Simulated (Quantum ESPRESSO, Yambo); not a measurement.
# A GW chain in Yambo: SnSeS (1T monolayer (Janus)), part 2 of 3

Wanted: ground state, empty states, screening and self-energy for SnSeS (1T monolayer (Janus)).

Quantum ESPRESSO 7.5 and Yambo 5.3.0; PBE and many-body steps on it, plane waves. Known limits of the many-body steps: not at the basis limit; exchange with frozen shells missing; no spin-orbit coupling.

So far. Step 2 (Ground state): The gap is indirect, with the least direct gap 0.38 eV higher. Step 3 (Bands along the symmetry lines): The gap is 0.956 eV, −0.059 eV from the run before at this level.

## Step 4: Empty states on the mesh, 6×6×1 mesh, 266 bands

Level of this step: DFT, PBE, plane waves, norm-conserving pseudopotentials (Quantum ESPRESSO).

The sums over transitions need many empty states on a uniform mesh; this step solves for them.

pw.in reads:

```
&control
  calculation = 'nscf'
  prefix = 'x'
  outdir = 'o'
  pseudo_dir = 'pseudo'
/
&system
  ibrav = 0
  nat = 3
  ntyp = 3
  ecutwfc = 78.0
  nbnd = 266
  force_symmorphic = .true.
/
&electrons
  conv_thr = 1e-9
  electron_maxstep = 80
  diago_full_acc = .true.
  diago_thr_init = 5e-6
/
ATOMIC_SPECIES
  Sn 118.71 Sn.upf
  S 32.06 S.upf
  Se 78.971 Se.upf
CELL_PARAMETERS angstrom
  3.7894679122 -0.0000000001 0.0000000000
  -1.8947339561 3.2817754788 0.0000000000
  0.0000000000 0.0000000000 15.0000000000
ATOMIC_POSITIONS crystal
  Sn 0.0000000000 0.0000000000 0.5034423739
  S 0.3333333333 0.6666666667 0.6008067971
  Se 0.6666666667 0.3333333333 0.3957508290
K_POINTS automatic
  6 6 1 0 0 0
```

Command:

```bash
> OMP_NUM_THREADS=1 mpirun -n 4 pw.x -nk 4 -in pw.in > pw.out
```

The log of the run:

```text
[banner, memory and clock lines left out]
Program PWSCF v.7.5 starts

     Atomic positions and unit cell read from directory:
     o/x.save/

     Message from routine setup:
     using ibrav=0 with symmetry is DISCOURAGED, use correct ibrav instead

     G-vector sticks info

     bravais-lattice index     =            0
     lattice parameter (alat)  =       7.1611  a.u.
     unit-cell volume          =    1258.8528 (a.u.)^3
     number of atoms/cell      =            3
     number of atomic types    =            3
     number of electrons       =        36.00
     number of Kohn-Sham states=          266
     kinetic-energy cutoff     =      78.0000  Ry
     charge density cutoff     =     312.0000  Ry
     Exchange-correlation= PBE
                           (   1   4   3   4   0   0   0)

     celldm(1)=   7.161057  celldm(2)=   0.000000  celldm(3)=   0.000000
     celldm(4)=   0.000000  celldm(5)=   0.000000  celldm(6)=   0.000000

     crystal axes: (cart. coord. in units of alat)
               a(1) = (   1.000000  -0.000000   0.000000 )
               a(2) = (  -0.500000   0.866025   0.000000 )
               a(3) = (   0.000000   0.000000   3.958339 )

     reciprocal axes: (cart. coord. in units 2 pi/alat)
               b(1) = (  1.000000  0.577350 -0.000000 )
               b(2) = (  0.000000  1.154701 -0.000000 )
               b(3) = ( -0.000000 -0.000000  0.252631 )
     Pseudo is Norm-conserving + core correction, Zval = 14.0
     Generated using ONCVPSP code by D. R. Hamann
     Using radial grid of 1628 points,  6 beta functions with:
     Pseudo is Norm-conserving + core correction, Zval =  6.0
     Generated using ONCVPSP code by D. R. Hamann
     Using radial grid of 1146 points,  6 beta functions with:
     Pseudo is Norm-conserving + core correction, Zval = 16.0
     Generated using ONCVPSP code by D. R. Hamann
     Using radial grid of 1214 points,  6 beta functions with:
     Sn               14.00   118.71000     Sn( 1.00)
     S                 6.00    32.06000     S ( 1.00)
     Se               16.00    78.97100     Se( 1.00)

      6 Sym. Ops. (no inversion) found

   Cartesian axes

     site n.     atom                  positions (alat units)
         1        Sn     tau(   1) = (   0.0000000   0.0000000   1.9927958  )
         2        S      tau(   2) = (  -0.0000000   0.5773503   2.3781972  )
         3        Se     tau(   3) = (   0.5000000   0.2886751   1.5665161  )

     number of k points=     7
                       cart. coord. in units 2pi/alat
        k(    1) = (   0.0000000   0.0000000   0.0000000), wk =   0.0555556
        k(    2) = (   0.0000000   0.1924501   0.0000000), wk =   0.3333333
        k(    3) = (   0.0000000   0.3849002   0.0000000), wk =   0.3333333
        k(    4) = (  -0.0000000  -0.5773503   0.0000000), wk =   0.1666667
        k(    5) = (   0.1666667   0.2886751   0.0000000), wk =   0.3333333
        k(    6) = (   0.1666667   0.4811252   0.0000000), wk =   0.6666667
        k(    7) = (   0.3333333   0.5773503   0.0000000), wk =   0.1111111

     Dense  grid:   116949 G-vectors     FFT dimensions: (  45,  45, 160)

     The potential is recalculated from file :
     o/x.save/charge-density

     Starting wfcs are   22 randomized atomic wfcs +  244 random wfcs

     Band Structure Calculation

     End of band structure calculation

          k = 0.0000 0.0000 0.0000 ( 14497 PWs)   bands (ev):

   -47.4393 -47.4393 -47.4036 -47.4036 -47.3915 -21.9614 -21.9614 -21.9312
   -21.9150 -21.9150 -14.2711 -12.8069  -6.1854  -1.8817  -1.7170  -1.7170
    -0.8328  -0.8328   0.8030   2.4429   3.9568   3.9568   4.9147   5.3117
[...]
[... 22 further rows ...]
[...]
66.8727  66.9388

          k = 0.0000 0.1925 0.0000 ( 14623 PWs)   bands (ev):

[...]
[... 22 further rows ...]
[...]
67.6329  67.8391

          k = 0.0000 0.3849 0.0000 ( 14642 PWs)   bands (ev):

[...]
26.3590  26.4147  26.7123  26.9117  27.0633  27.3695  27.5157  27.8408
     [... 22 further rows ...]
    67.4771  67.6476  67.7307  68.0597  68.1475  68.3082  68.5916  68.7189
    69.1611  69.4260

          k =-0.0000-0.5774 0.0000 ( 14660 PWs)   bands (ev):

     [... further k-points ...]

     highest occupied, lowest unoccupied level (ev):    -0.8328    0.1230

     XML data file, pseudopotentials, collected wavefunctions
```

Elapsed: 100 s, on 4 MPI ranks of Arm Neoverse V1, shared host; peak memory 1.6 GiB.

This step gave:

* gap: 0.9559 eV
* k of the valence top: 0, 0, 0
* k of the conduction bottom: 0, -0.5, 0
* least direct gap: 1.354 eV
* k points computed: 7
* lowest point of the top converged band, above the valence top: 67.7717 eV

On this mesh the gap is 0.956 eV.

## Step 5: Conversion and set-up

This step: Yambo 5.3.0; conversion and set-up on PBE, plane waves, norm-conserving pseudopotentials.

The states are converted to the many-body program's format and the q mesh is built.

Command:

```bash
> (cd o/x.save; p2y > p2y.log; mv SAVE ../..); yambo > setup.log
```

The log of the run:

```text
 Yambo, version 5.3.0

 [02] CORE Variables Setup
 =========================

  [02.01] Unit cells
  ==================

  Cell kind             :  HCP
  Atoms in the cell     :  Sn  S  Se
  number of Sn atoms    :  1
  number of S  atoms    :  1
  number of Se atoms    :  1

  List of atomic masses
  Mass of Sn    :  118.7100
  Mass of S     :  32.06000
  Mass of Se    :  78.97100

  List of atomic coordinates    : [cc]
  Sn1       :   0.00000   0.00000  14.27052  order 1
  S1       : -0.35805E-09   4.1344       17.030      order 2
  Se1       :   3.58053   2.06722  11.21791  order 3

  Alat factors          :   7.16106   6.20166  28.34589 [a.u.]
  Direct lattice volume :   1258.85    [a.u.]
  Direct lattice vectors:  A[ 1 ]  A[ 2 ]  A[ 3 ]
   A[ 1 ]:   1.0000     -0.30471E-10   0.0000      [iru]
    7.1611     -0.18897E-09   0.0000      [cc]
   A[ 2 ]: -0.500000  1.000000  0.000000  [iru]
  -3.580528  6.201657  0.000000  [cc]
   A[ 3 ]:  0.000000  0.000000  1.000000  [iru]
    0.00000   0.00000  28.34589  [cc]

  Recip. lattice volume :  0.197045 [a.u.]
  Recip. lattice vectors:  B[ 1 ]  B[ 2 ]  B[ 3 ]
   B[ 1 ]:  1.000000  0.500000  0.000000  [iku]
   0.877410  0.506573 -0.000000  [cc]
   B[ 2 ]:  0.30471E-10   1.0000       0.0000      [iku]
   0.26736E-10   1.0131      -0.0000      [cc]
   B[ 3 ]:  0.000000  0.000000  1.000000  [iku]
  -0.000000 -0.000000  0.221661  [cc]

  [02.02] Symmetries
  ==================

  Inversion symmetry    : yes
  Spatial inversion     : no
  Inversion index       :   7
  K-space Time-reversal : yes
  Magnetic symmetries   : no
  Time-reversal derived K-space symmetries:   7  12
  Group table correct   : yes
  Symmetries units      :  [cc]

   [S  1]:   1.0000      0.14968E-26   0.0000      0.24677E-16   1.0000       0.0000       0.0000       0.0000       1.0000
   [S  2]: -0.500000  0.866025  0.000000 -0.866025 -0.500000  0.000000  0.000000  0.000000  1.000000
   [S  3]: -0.500000 -0.866025  0.000000  0.866025 -0.500000  0.000000  0.000000  0.000000  1.000000
   [S  4]:  -1.0000      0.52778E-10   0.0000     -0.24677E-16   1.0000       0.0000       0.0000       0.0000       1.0000
   [S  5]:  0.500000  0.866025  0.000000  0.866025 -0.500000  0.000000  0.000000  0.000000  1.000000
   [S  6]:  0.500000 -0.866025  0.000000 -0.866025 -0.500000  0.000000  0.000000  0.000000  1.000000
   [S* 7]:  -1.0000     -0.14968E-26  -0.0000     -0.24677E-16  -1.0000      -0.0000      -0.0000      -0.0000      -1.0000
   [S* 8]:  0.500000 -0.866025 -0.000000  0.866025  0.500000 -0.000000 -0.000000 -0.000000 -1.000000
   [S* 9]:  0.500000  0.866025 -0.000000 -0.866025  0.500000 -0.000000 -0.000000 -0.000000 -1.000000
   [S*10]:   1.0000     -0.52778E-10  -0.0000      0.24677E-16  -1.0000      -0.0000      -0.0000      -0.0000      -1.0000
   [S*11]: -0.500000 -0.866025 -0.000000 -0.866025  0.500000 -0.000000 -0.000000 -0.000000 -1.000000
[...]
K/Q-points units:
  rlu = crystal or reduced units; cc = cartesian coordinates; iku = interal k-units

  K [1]          [rlu]:  0.000000  0.000000  0.000000
         WF components:  14497
  K [2]          [rlu]: -0.11723E-26  0.16667       0.0000
         WF components:  14623
  K [3]          [rlu]: -0.62119E-27  0.33333       0.0000
         WF components:  14642
  K [4]          [rlu]: -0.22185E-26 -0.50000       0.0000
         WF components:  14660
  K [5]          [rlu]:  0.166667  0.166667  0.000000
         WF components:  14626
  K [6]          [rlu]:  0.166667  0.333333  0.000000
         WF components:  14685
  K [7]          [rlu]:  0.333333  0.333333  0.000000
         WF components:  14670

  [02.05] Energies & Occupations
  ==============================

  [X] === General ===
  [X] Electronic Temperature                        :  0.000000  0.000000 [eV K]
  [X] Bosonic    Temperature                        :  0.000000  0.000000 [eV K]
  [X] Finite Temperature mode                       : no
  [X] El. density                                   :  0.19299E+24 [cm-3]
  [X] Fermi Level                                   : -0.832841 [eV]

  [X] === Gaps and Widths ===
  [X] Conduction Band Min                           :  0.955861 [eV]
  [X] Valence Band Max                              :  0.000000 [eV]
  [X] Filled Bands                                  :  18
  [X] Empty Bands                                   :   19  266
  [X] Direct Gap                                    :  1.353899 [eV]
  [X] Direct Gap localized at k                     :   4
  [X] Indirect Gap                                  :  0.955861 [eV]
  [X] Indirect Gap between kpts                     :   1   4
  [X] Last valence band width                       :  0.768594 [eV]
  [X] 1st conduction band width                     :  1.298304 [eV]

  E @ K [1]:  [eV]
  -46.60644 -46.60644 -46.57078 -46.57078 -46.55861 -21.12854 -21.12854 -21.09832
[...]
occ @ K [1]
[...]
E @ K [2]:  [eV]
[...]
occ @ K [2]
[...]
E @ K [3]:  [eV]
[...]
occ @ K [3]
[...]
E @ K [4]:  [eV]
[...]
occ @ K [4]
[...]
E @ K [5]:  [eV]
[...]
occ @ K [5]
[...]
E @ K [6]:  [eV]
[...]
occ @ K [6]
[...]
E @ K [7]:  [eV]
[...]
occ @ K [7]
[...]
0.000000  0.000000  0.000000  0.000000  0.000000  0.000000  0.000000  0.000000
   0.000000  0.000000  0.000000  0.000000  0.000000  0.000000  0.000000  0.000000

 [03] Transferred momenta grid and indexing
 ==========================================

 IBZ Q-points                                      :   7
 BZ  Q-points                                      :   36

 K/Q-points units:
 rlu = crystal or reduced units; cc = cartesian coordinates; iku = interal k-units

 Q [1]          [rlu]:  0.000000  0.000000  0.000000
 Q [2]          [rlu]:  0.47490E-17  0.16667       0.0000
 Q [3]          [rlu]:  0.94980E-17  0.33333       0.0000
 Q [4]          [rlu]: -0.14247E-16 -0.50000       0.0000
 Q [5]          [rlu]:  0.166667  0.166667  0.000000
 Q [6]          [rlu]:  0.166667  0.333333  0.000000
 Q [7]          [rlu]:  0.333333  0.333333  0.000000

  [03.01] X indexes
  =================

   [03.01.01] Sigma indexes
   ========================

 [06] Game Over & Game summary
```

(Part 2 of 3 ends here.)

[Paths, hosts, dates, memory and timing lines, banners, echoed tables and standing remarks are left out of the program output.]

[Logs are printed without paths, hosts, clocks, repeated set-up lines and the standing remarks that a program may print on its own settings, such as how far it seeks lower states.]

[Runs of the session that timed out or met a known fault of the program may be left out.]

[Hosts, paths, dates, database ids (printed as entryN), source tags and the programs' standing remarks are cut or masked in the printed files.]
